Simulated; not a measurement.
# Calculated records

### Convergence of a linear-scaling basis for twisted 1T-SnS2/1T-ZrS2 bilayer, 38.21° (42 atoms)

The cell holds 42 atoms: 7 Sn, 28 S and 7 Zr. Cell: a = 9.670 Å, b = 9.670 Å, c = 25.170 Å, α = 90.0°, β = 90.0°, γ = 120.0°. It derives from SnS2 and ZrS2. 1T-SnS2 (a = 3.65 A) under 1T-ZrS2 (a = 3.66 A), bilayer, commensurate cell of 7 unit cells a layer, twist 38.21 deg, both strained to the mean lattice constant; facing atoms 3.29 A apart; 16 A of vacuum; flat layers, displaced by a Gaussian of 0.01 A. Regions: layer 1, 21 atoms (7 Sn and 14 S); layer 2, 21 atoms (7 Zr and 14 S). Vacuum lies along c.

```yaml
method: Kohn-Sham DFT, PBE+D4, PAW (set soft_2), plane waves (and 4 further levels or steps)
program: unnamed code
settings_of_one_run: cutoff 420 eV, 3×3×1 k-mesh, fixed occupations, threads 4, repeats 1×1×1, PAW set soft 2
cost: 11 runs, 41 min in all on 4 threads of Arm Neoverse V2, shared host (the runs of this entry)
notes: The program’s warnings: slots ram shed. The highest filled and lowest empty levels differ by 1.22 eV (on the run’s k-points); a semilocal functional narrows such gaps, while the missing spin–orbit coupling widens them for these heavy elements, so the errors pull opposite ways. The potential stands 6.41 eV above the highest filled level over the upper face and 6.39 eV under the lower one, a reading of the ionisation potential at this level, but a rough one: there is no dipole correction, and the values are taken inside the vacuum, not at the faces. The geometry was built by rule, was displaced at random and isn’t relaxed at this level: its force components are 0.11 eV/Å r.m.s. Beside vacuum, support functions can miss their usual error bounds without a warning.
free_energy_per_atom: -2303.9439 eV/atom
r_m_s_force_component: 0.1092 eV/Å
spacing_of_highest_filled_and_lowest_empty_level: 1.216 eV
potential_in_mid_vacuum_over_the_fermi_level: 6.401 eV
wall_time_of_the_11_dft_runs: 41 min
```

Against plane waves at 420 eV, the forces differ by 0.60 meV/Å (0.55 %) with support functions medium. Differences between support functions and plane waves include what basis error the plane-wave run still has.

[Logs are printed without paths, hosts, clocks, repeated set-up lines and the standing remarks that a program may print on its own settings, such as how far it seeks lower states.]

[Hosts, paths, dates, database ids (printed as entryN), source tags and the programs' standing remarks are cut or masked in the printed files.]
